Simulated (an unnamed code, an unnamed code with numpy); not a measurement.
# Ga4SbAs3 (ordered alloy, x = 0.25, cubic ordering, run in its primitive cell, cell built by hand): band edges, effective masses and transport, part 3 of 3

How do electrons and holes move in Ga4SbAs3 (ordered alloy, x = 0.25, cubic ordering, run in its primitive cell, cell built by hand)? Find the band edges, their curvature and the transport coefficients against doping.

unnamed code; DFT r2SCAN, scalar-relativistic, plane waves, PAW; PAW set soft_1.

So far, gap on the ground-state mesh (eV): step 2 (a first look on a coarse mesh) 0.812; step 3 (relaxing cell and atoms) 0.400; step 4 (relaxing cell and atoms, k-mesh 6×6×6, smearing width 0.02 eV) 0.437. The relaxed cell has a = 5.787 Å (conventional setting).

The structure was built from a prototype and need not be the compound's stable phase.

## (7) Curvature at the band edges

The curvature is taken from levels at small steps around each extremum, in 13 directions and at two step lengths.

input.yaml reads:

```yaml
crystal:
  lattice:
    - [5.786703457, 0.0, 0.0]
    - [0.0, 5.786703457, 0.0]
    - [0.0, 0.0, 5.786703457]
  atoms:
    - { symbol: Sb, position: [0.0, 0.0, 0.0] }
    - { symbol: As, position: [0.0, 0.5, 0.5] }
    - { symbol: As, position: [0.5, 0.0, 0.5] }
    - { symbol: As, position: [0.5, 0.5, 0.0] }
    - { symbol: Ga, position: [0.258297746, 0.258297746, 0.258297746] }
    - { symbol: Ga, position: [0.258297746, 0.741702254, 0.741702254] }
    - { symbol: Ga, position: [0.741702254, 0.258297746, 0.741702254] }
    - { symbol: Ga, position: [0.741702254, 0.741702254, 0.258297746] }
kpoints:
  mp_grid: { grid: [6, 6, 6] }
hamiltonian:
  xc: r2scan
  pseudopotentials: { kind: paw, paw: { folder: soft_1 } }
scf:
  occupations: { method: gaussian, width: 0.01 }
  n_extra_bands: 14
output:
  eigenvalues: true
  eigenstates:
    kpoints:
      - [0.0, 0.0, 0.0]
      - [0.00736786, 0.0, 0.0]
      - [0.0, 0.00736786, 0.0]
      - [0.0, 0.0, 0.00736786]
      - [0.005209864, 0.005209864, 0.0]
      - [0.005209864, -0.005209864, 0.0]
      - [0.005209864, 0.0, 0.005209864]
      - [0.005209864, 0.0, -0.005209864]
      [... 151 more points cut here ...]
checkpoint:
  read: start.run
  write: ck
  compress: false
  write_wavefunctions: false
  write_every: 100000
```

Command:

```bash
$ dft run input.yaml --threads 4 --pin off --max-ram 9216MiB --backend cpu --events-out ev --progress --plain --runs-dir out
```

Numbers of over 12 decimals in the logs are rounded to 6 here.

The program printed:

```text
[...]
Crystal: 8 atoms, lattice volume = 193.773 Å³
Basis set: ecut = 500 eV, 4945 PW (Γ), exchange–correlation on 180×180×180 points (64 copies of the dense FFT grid, shifted against one another)
Bands: 70, of which v1, the nominal top of the filled ones, is band 56 counted from 1 (55 counted from 0)
Symmetry: 24 space group operations
[...]
k-points: 20 of 216 (time reversal used)
[...]
SCF iter   3: F=-36257.024410 eV  HF=-36257.024410 eV  |F-HF|=5.82e-10  |Δ(HF+E_count)|=  9.17e-10  Δρ=7.17e-7  dr2=5.02e-10  dr2_τ=3.00e-11  ethr=1.53e-12  ⟨swp⟩=1.0  Hψ=3280  notcnv=0
SCF 1 converged in 3 iterations: F = -36257.024410 eV  dr2 = 5.02e-10
[...]
SCF converged after 3 iterations
Free energy (F): -36257.024410 eV
[...]
Internal energy: -36257.024410 eV  (E = F + TS)
E sigma→0 (E₀):  -36257.024410 eV
Fermi energy:    7.847375 eV
[...]
--- Band table (eV; the first three rows and the last of 20) ---
  k-point 0: bands = [... 52 lower, 4.9117, 7.6288, 7.6288, 7.6288, 8.0657, 9.3050, 9.3050, 9.3050, ... 10 higher]
  k-point 1: bands = [... 52 lower, 4.9716, 6.4333, 7.2891, 7.2891, 8.9395, 9.3001, 9.7713, 9.8146, ... 10 higher]
  k-point 2: bands = [... 52 lower, 5.2864, 5.2864, 6.6120, 6.6120, 9.2327, 10.1025, 10.2062, 10.7910, ... 10 higher]
  k-point 19: bands = [... 52 lower, 6.2518, 6.8130, 6.8130, 6.8130, 8.4917, 8.4917, 8.4917, 9.4934, ... 10 higher]
```

Wall time 3 min (4 threads of Intel Xeon at 2.50GHz (Skylake/Cascade Lake), shared host); peak memory 1.9 GiB; 11 min of CPU time.

Numbers from this step:

* gap: 0.4369 eV
* least direct gap at the extrema: 0.4369 eV

Principal masses from central differences at 0.008 and 0.03 1/Å; none where several bands meet, where no mass tensor could be fitted or where the gap at the point is too small for a parabola. Band extrema:

| band | point | k1 | k2 | k3 | valleys in the zone | degeneracy | E - E_VBM (eV) | direct gap there (eV) | m1 (m_e) | m2 (m_e) | m3 (m_e) | DOS mass of one valley (m_e) | conductivity mass (m_e) | non-parabolicity (1/eV) |
| --- | --- | --- | --- | --- | --- | --- | --- | --- | --- | --- | --- | --- | --- | --- |
| conduction | Γ | 0 | 0 | 0 | 1 | 1 | 0.4369 | 0.4369 | 0.0348 | 0.0348 | 0.0348 | 0.0348 | 0.0348 | 2.5 |
| conduction | R | -0.5 | -0.5 | -0.5 | 1 | 3 | 0.8629 | 1.679 | - | - | - | - | - | - |
| valence | Γ | 0 | 0 | 0 | 1 | 3 | 0 | 0.4369 | - | - | - | - | - | - |

Cartesian directions of the cell. Directional masses, by row:

| band | point | branch from the edge | offset from the edge (eV) | m along 100 (m_e) | m along 010 (m_e) | m along 001 (m_e) | m along 110 (m_e) | m along 101 (m_e) | m along 011 (m_e) | m along 111 (m_e) |
| --- | --- | --- | --- | --- | --- | --- | --- | --- | --- | --- |
| conduction | Γ | 1 | 0 | 0.0347 | 0.0347 | 0.0347 | 0.0348 | 0.0348 | 0.0348 | 0.0348 |
| conduction | R | 1 | 0 | 0.153 | 0.153 | 0.153 | 0.248 | 0.248 | 0.248 | 0.315 |
| conduction | R | 2 | 0 | 0.143 | 0.143 | 0.143 | 0.143 | 0.143 | 0.143 | 0.115 |
| conduction | R | 3 | 0 | 0.143 | 0.143 | 0.143 | 0.105 | 0.105 | 0.105 | 0.115 |
| valence | Γ | 1 | 0 | 0.319 | 0.319 | 0.319 | 2.08 | 2.08 | 2.08 | 0.736 |
| valence | Γ | 2 | 0 | 0.319 | 0.319 | 0.319 | 0.319 | 0.319 | 0.319 | 0.736 |
| valence | Γ | 3 | 0 | 0.0319 | 0.0319 | 0.0319 | 0.0294 | 0.0294 | 0.0294 | 0.0287 |

The band alignment (eV, zero at the valence-band maximum):

|  | energy (eV) |
| --- | --- |
| conduction Γ | 0.44 |
| conduction R | 0.86 |
| conduction R | 0.86 |
| conduction R | 0.86 |
| valence Γ | 0.00 |
| valence Γ | 0.00 |
| valence Γ | 0.00 |

The refined gap is 0.437 eV, within a few meV of the value on the ground-state mesh. The valence top is threefold here, which spin–orbit coupling would split.

## (8) Boltzmann transport at constant relaxation time

Boltzmann transport with one relaxation time: doping only moves the chemical potential, and τ drops out of the Seebeck and Hall coefficients.

This step: DFT r2SCAN, scalar-relativistic, plane waves, PAW; PAW set soft_1 (unnamed code with numpy post-processing).

This step gave:

```yaml
hole_density_of_states_mass_at_300_k: 0.754 m_e, all valleys
electron_density_of_states_mass_at_300_k: 0.065 m_e, all valleys; rough where light
gap_used: 0.4369 eV
```

Rigid bands, constant relaxation time; rows that the mesh does not resolve are left out; x, y and z agree. Transport, by row:

| T (K) | doping (cm^-3, + holes) | mu - E_VBM (eV) | S x (uV/K) | sigma/tau x (1/(Ω m s)) | kappa_e/tau x (W/(m K s)) | S² sigma/tau x (W/(m K² s)) | R_H, B along z (cm³/C) | Lorenz number (1e-8 V²/K²) | conductivity mass (m_e) | minority/majority carriers | mean S with tau ~ 1/DOS (uV/K) |
| --- | --- | --- | --- | --- | --- | --- | --- | --- | --- | --- | --- |
| 300 | -1.00e21 | 1.343 | -26 | 1.04e20 | 7.58e14 | 7.05e10 | -0.00593 | 2.42 | 0.27 | 4.50e-25 | -7.6 |
| 300 | -3.00e20 | 1.132 | -45.1 | 3.75e19 | 2.76e14 | 7.62e10 | -0.0195 | 2.45 | 0.225 | 5.20e-21 | 5.3 |
| 300 | -1.00e20 | 0.9771 | -48 | 1.55e19 | 1.21e14 | 3.57e10 | -0.0623 | 2.6 | 0.182 | 6.30e-18 | -3.1 |
| 300 | 1.00e17 | 0.1318 | 697.8 | 7.58e15 | 5.00e10 | 3.69e9 | 87 | 2.2 | 0.372 | 3.10e-5 | 577.3 |
| 300 | 1.00e18 | 0.072 | 500.6 | 7.56e16 | 4.83e11 | 1.90e10 | 8.69 | 2.13 | 0.373 | 3.10e-7 | 390 |
| 300 | 3.00e18 | 0.0429 | 407.9 | 2.26e17 | 1.43e12 | 3.76e10 | 2.88 | 2.12 | 0.374 | 3.30e-8 | 299.1 |
| 300 | 1.00e19 | 0.0096 | 310.4 | 7.42e17 | 4.62e12 | 7.14e10 | 0.849 | 2.08 | 0.38 | 2.80e-9 | 208 |
| 300 | 3.00e19 | -0.0243 | 228.3 | 2.16e18 | 1.29e13 | 1.13e11 | 0.269 | 1.98 | 0.391 | 2.50e-10 | 146.4 |
| 300 | 1.00e20 | -0.0723 | 142.6 | 7.06e18 | 3.96e13 | 1.43e11 | 0.0731 | 1.87 | 0.399 | 1.20e-11 | 111.2 |
| 300 | 3.00e20 | -0.151 | 67.9 | 2.08e19 | 1.40e14 | 9.59e10 | 0.0222 | 2.24 | 0.406 | 1.80e-13 | 45.9 |
| 300 | 1.00e21 | -0.3138 | 45.5 | 6.40e19 | 4.81e14 | 1.32e11 | 0.00591 | 2.51 | 0.441 | 1.00e-16 | 13.6 |
| 600 | -1.00e21 | 1.334 | -51.7 | 1.03e20 | 1.43e15 | 2.75e11 | -0.00588 | 2.33 | 0.275 | 4.10e-13 | -13.8 |
| 600 | -3.00e20 | 1.113 | -80.9 | 3.68e19 | 5.75e14 | 2.41e11 | -0.0202 | 2.61 | 0.23 | 9.80e-11 | 6.4 |
| 600 | -1.00e20 | 0.955 | -86.1 | 1.54e19 | 2.61e14 | 1.14e11 | -0.0622 | 2.82 | 0.183 | 6.30e-9 | 17.7 |
| 600 | -3.00e19 | 0.7923 | -77.8 | 6.42e18 | 1.13e14 | 3.89e10 | -0.212 | 2.94 | 0.132 | 4.90e-7 | 18.4 |
| 600 | -1.00e18 | 0.4366 | -237.7 | 3.59e17 | 4.99e12 | 2.03e10 | -6.24 | 2.32 | 0.0797 | 0.014 | -185.8 |
| 600 | 1.00e17 | 0.3016 | -99.6 | 4.72e16 | 8.65e12 | 4.68e8 | -31.6 | 30.6 | - | 0.48 | -376.2 |
| 600 | 1.00e18 | 0.2154 | 501.6 | 7.82e16 | 5.85e12 | 1.97e10 | 3.66 | 12.5 | 0.367 | 0.017 | -319.4 |
| 600 | 3.00e18 | 0.159 | 494.2 | 2.14e17 | 4.21e12 | 5.23e10 | 2.29 | 3.28 | 0.396 | 0.002 | 98 |
| 600 | 1.00e19 | 0.0955 | 402.4 | 7.04e17 | 8.47e12 | 1.14e11 | 0.728 | 2 | 0.4 | 1.80e-4 | 292.3 |
| 600 | 3.00e19 | 0.0348 | 310.8 | 2.10e18 | 2.40e13 | 2.03e11 | 0.241 | 1.9 | 0.402 | 1.80e-5 | 243.9 |
| 600 | 1.00e20 | -0.0408 | 212.9 | 6.94e18 | 8.16e13 | 3.14e11 | 0.0697 | 1.96 | 0.406 | 1.30e-6 | 162.5 |
| 600 | 3.00e20 | -0.1353 | 133.4 | 2.04e19 | 2.70e14 | 3.63e11 | 0.022 | 2.21 | 0.415 | 6.80e-8 | 85.6 |
| 600 | 1.00e21 | -0.3016 | 83.7 | 6.47e19 | 9.20e14 | 4.53e11 | 0.006 | 2.37 | 0.436 | 8.10e-10 | 38.7 |
| 900 | -3.00e20 | 1.086 | -113.6 | 3.60e19 | 8.40e14 | 4.65e11 | -0.0204 | 2.59 | 0.235 | 3.80e-7 | 9 |
| 900 | -1.00e20 | 0.9175 | -128.8 | 1.48e19 | 4.10e14 | 2.46e11 | -0.0641 | 3.07 | 0.19 | 1.00e-5 | 23.9 |
| 900 | -3.00e19 | 0.7467 | -131.7 | 5.99e18 | 1.77e14 | 1.04e11 | -0.223 | 3.29 | 0.141 | 3.00e-4 | -0.4 |
| 900 | -1.00e19 | 0.5993 | -156.1 | 2.56e18 | 6.97e13 | 6.23e10 | -0.664 | 3.03 | 0.111 | 0.006 | -62.9 |
| 900 | -3.00e18 | 0.4749 | -201.2 | 9.73e17 | 3.95e13 | 3.94e10 | -1.92 | 4.51 | - | 0.091 | -141.2 |
| 900 | -1.00e18 | 0.4114 | -189.7 | 5.51e17 | 4.76e13 | 1.98e10 | -3.23 | 9.59 | - | 0.41 | -192.2 |
| 900 | -1.00e17 | 0.3779 | -138 | 4.21e17 | 5.79e13 | 8.01e9 | -3.77 | 15.3 | - | 0.91 | -220.9 |
| 900 | 1.00e17 | 0.3705 | -119.4 | 4.00e17 | 6.04e13 | 5.71e9 | -3.81 | 16.8 | - | 0.91 | -227.2 |
| 900 | 1.00e18 | 0.3393 | -9.2 | 3.42e17 | 6.98e13 | 28900000 | -3.41 | 22.7 | - | 0.42 | -252.9 |
| 900 | 3.00e18 | 0.2869 | 233.7 | 3.50e17 | 6.99e13 | 1.91e10 | -1.1 | 22.2 | - | 0.11 | -283.2 |
| 900 | 1.00e19 | 0.2009 | 408.5 | 7.33e17 | 4.40e13 | 1.22e11 | 0.447 | 6.67 | 0.39 | 0.013 | -193.3 |
| 900 | 3.00e19 | 0.1135 | 362 | 2.06e18 | 4.81e13 | 2.70e11 | 0.217 | 2.59 | 0.41 | 0.0014 | 111.6 |
| 900 | 1.00e20 | 0.0095 | 268.1 | 6.78e18 | 1.29e14 | 4.87e11 | 0.0664 | 2.11 | 0.416 | 1.10e-4 | 185.1 |
| 900 | 3.00e20 | -0.1051 | 185.4 | 2.00e19 | 3.91e14 | 6.89e11 | 0.0214 | 2.17 | 0.422 | 8.50e-6 | 123.1 |
| 900 | 1.00e21 | -0.2841 | 116 | 6.47e19 | 1.28e15 | 8.70e11 | 0.00596 | 2.2 | 0.436 | 2.50e-7 | 66.1 |

Mean of the diagonal. Table of Seebeck coefficient by p-type doping:

| p-type doping (cm^-3) | 300 K (μV/K) | 600 K (μV/K) | 900 K (μV/K) |
| --- | --- | --- | --- |
| 1.0e17 | 698 | -99.6 | -119 |
| 1.0e18 | 501 | 502 | -9.2 |
| 3.0e18 | 408 | 494 | 234 |
| 1.0e19 | 310 | 402 | 408 |
| 3.0e19 | 228 | 311 | 362 |
| 1.0e20 | 143 | 213 | 268 |
| 3.0e20 | 67.9 | 133 | 185 |
| 1.0e21 | 45.5 | 83.7 | 116 |

Density of states against energy, zero at the valence-band maximum; read off at these points:

| energy (eV) | density of states (states/eV/cell) |
| --- | --- |
| -1.50 | 3.81 |
| -1.42 | 4.01 |
| -1.40 | 3.40 |
| -1.30 | 3.27 |
| -1.22 | 3.75 |
| -1.20 | 2.67 |
| -1.10 | 3.55 |
| -1.02 | 6.21 |
| -1.00 | 4.88 |
| -0.98 | 5.69 |
| -0.92 | 5.42 |
| -0.90 | 3.95 |
| -0.80 | 2.32 |
| -0.70 | 1.78 |
| -0.60 | 1.69 |
| -0.50 | 1.53 |
| -0.40 | 1.44 |
| -0.30 | 1.15 |
| -0.20 | 0.674 |
| -0.10 | 0.513 |
| 0.00 | 0.009 |
| 0.10 | 0 |
| 0.20 | 0 |
| 0.30 | 0 |
| 0.40 | 0 |
| 0.50 | 0.005 |
| 0.60 | 0.00700 |
| 0.70 | 0.0290 |
| 0.80 | 0.058 |
| 0.90 | 0.072 |
| 1.00 | 0.239 |
| 1.10 | 0.188 |
| 1.20 | 0.611 |
| 1.30 | 0.948 |
| 1.40 | 0.941 |
| 1.50 | 1.56 |
| 1.60 | 1.29 |
| 1.70 | 2.20 |
| 1.80 | 3.34 |
| 1.90 | 3.45 |

The hot, lightly doped rows show conduction by both carriers. Its onset is set by the gap, which a semilocal level does not get right.

Settings: bands on 8×8×8 points, 274 star functions (5 a point), sums on 55×55×55; no shift of the gap.

The thermal density-of-states mass of electrons, 0.065 mₑ, differs from 0.035 mₑ from the curvature and the valley count: the sum on the mesh is rough for so light a band.

## (9) Summary of results

```json
{
 "gap": "0.437 eV, direct",
 "valence-band maximum": "Γ",
 "conduction-band minimum": "Γ",
 "electron masses (mₑ)": "0.0348, 0.0348, 0.0348",
 "hole masses along [100], from the top branch down (mₑ)": "0.319, 0.319, 0.0319",
 "hole masses along [111], from the top branch down (mₑ)": "0.736, 0.736, 0.0287",
 "Seebeck coefficient at 300 K, p-type 1e19 cm⁻³ (x, y, z)": "310, 310, 310 µV/K"
}
```

Ga4SbAs3 (ordered alloy, x = 0.25, cubic ordering, run in its primitive cell, cell built by hand) has a direct gap of 0.44 eV at this level, from Γ to Γ, with conductivity masses of 0.035 mₑ (from the curvature) for electrons and 0.37 mₑ (thermal average) for holes. The conduction valley is nearly isotropic. It turns non-parabolic quickly (2.5 per eV), so the mass rises with filling. The valence top is 3-fold degenerate, so holes have several branches whose masses depend on direction. Spin–orbit coupling, left out here, would split a branch off, which lowers the hole density of states and the p-type Seebeck coefficient. At 1e20 cm⁻³ and 300 K the power factor over τ is larger for holes, by a factor of 4.0; equal relaxation times are assumed, which favours heavy bands. At low doping and high temperature, carriers excited across this gap cut the Seebeck coefficient and raise the Lorenz number. In a two-band k·p picture mₑ/m* = 1 + E_P/E_g, which gives a Kane energy of 12 eV: the mass scales with the gap, so a level that opens the gap makes the electrons heavier. Between 1e17 and 1e18 cm⁻³ the Seebeck coefficient of holes falls by 197 µV/K, the (k/e) ln 10 = 198 µV/K a decade of a non-degenerate gas. Semilocal functionals usually give gaps that are too small, and light masses that are too light along with them. Spin–orbit coupling is left out, which can shift and split bands of the heavier elements. The PAW files were made for PBE, whichever functional acts on the valence electrons. One small ordered cell stands for the alloy; a random alloy has other splittings and another bowing.

[Launcher and loader lines and one remark on files are left out of these logs.]

[Logs are printed without paths, hosts, clocks, repeated set-up lines and the standing remarks that a program may print on its own settings, such as how far it seeks lower states.]

[Hosts, paths, dates, database ids (printed as entryN), source tags and the programs' standing remarks are cut or masked in the printed files.]
